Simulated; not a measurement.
Records of electronic-structure calculations.

### linear Ga chain under tension and compression

The cell holds 1 atom: 1 Ga. Cell: a = 7.500 Å, b = 7.500 Å, c = 2.236 Å, α = 90.0°, β = 90.0°, γ = 90.0°. Vacuum lies along a and b. The structure's axis is c.

```xyz
1
Lattice="7.5000 0.0000 0.0000 0.0000 7.5000 0.0000 0.0000 0.0000 2.2356" Properties=species:S:1:pos:R:3
Ga    3.7500    3.7500    0.0000
```

- method: DFT LDA, plane waves, PAW; relaxation of a chain's period (and 2 further levels or steps)
- program: unnamed code
- settings of one run: cutoff 420 eV, 1×1×36 k-mesh, Fermi-Dirac occupations, smearing width 0.05 eV, collinear spin, starting moments 0.5 μB
- cost: 11 runs, 2.6 min in all on 4 threads of Arm Neoverse V2, shared host (the runs of this entry)
- notes: Values taken over the cell’s volume include its vacuum. The program’s warnings: filled band counts differ across k points and seeded moment not kept. No search over magnetic orders was made; another may lie lower. For the perfect chain only parallel moments were started; its antiparallel and spiral orders were not tested. The lead’s cell of one atom keeps the chain straight and evenly spaced; a zigzag or dimerised form may lie lower.
- relaxed cell length: 2.236 Å
- conductance at period × 0.88: 2.00 G₀
- conductance at period × 1.0: 2.00 G₀
- conductance at period × 1.13: 3.00 G₀
- conductance at period × 1.3: 2.02 G₀
- absolute moment at period × 0.88: 0 μB
- absolute moment at period × 1.0: 0 μB
- absolute moment at period × 1.3: 0.601 μB

In these runs no moment survives at the shortest period, and one is present from a factor of 1.3 on: longer bonds narrow the bands, which favours exchange splitting. Transport is coherent and elastic here: the atoms are frozen, so scattering by vibrations plays no part.

### Stretching the linear Hf chain

The cell holds 1 atom: 1 Hf. Cell: a = 7.500 Å, b = 7.500 Å, c = 2.600 Å, α = 90.0°, β = 90.0°, γ = 90.0°. Vacuum lies along a and b. The structure's axis is c.

- method: DFT PBE, plane waves, PAW; relaxation of a chain's period (and 1 further level or step)
- program: unnamed code
- settings of one run: cutoff 420 eV, 1×1×25 k-mesh, Fermi-Dirac occupations, smearing width 0.05 eV, collinear spin, starting moments 1 μB
- cost: 11 runs, 4.7 min in all on 4 threads of Arm Neoverse V2, shared host (the runs of this entry)
- notes: The run is spin-polarised, with a total moment of 0.17 μB a cell (absolute 0.17). Values taken over the cell’s volume include its vacuum. The program’s warnings: seeded moment not kept. Spin-orbit coupling is left out. Spin-orbit coupling is left out, which matters for the bands of heavy atoms. No search over magnetic orders was made; another may lie lower. For the perfect chain only parallel moments were started; its antiparallel and spiral orders were not tested. The lead’s cell of one atom keeps the chain straight and evenly spaced; a zigzag or dimerised form may lie lower.
- relaxed cell length: 2.600 Å
- conductance at period × 0.88: 5.29 G₀
- conductance at period × 1.0: 4.49 G₀
- conductance at period × 1.13: 4.02 G₀
- conductance at period × 1.3: 2.52 G₀
- absolute moment at period × 0.88: 0.342 μB
- absolute moment at period × 1.0: 0.216 μB
- absolute moment at period × 1.3: 2.42 μB

The moment is 0.34 μB at the shortest period and 2.42 μB at the longest; it jumps by 2.42 μB between two neighbouring lengths, a change of magnetic state rather than a smooth growth. The conductance goes from 5.29 G₀ at the shortest period to 2.52 G₀ at the longest, while the magnetic state changes too.

[Logs are printed without paths, hosts, clocks, repeated set-up lines and the standing remarks that a program may print on its own settings, such as how far it seeks lower states.]

[Hosts, paths, dates, database ids (printed as entryN), source tags and the programs' standing remarks are cut or masked in the printed files.]
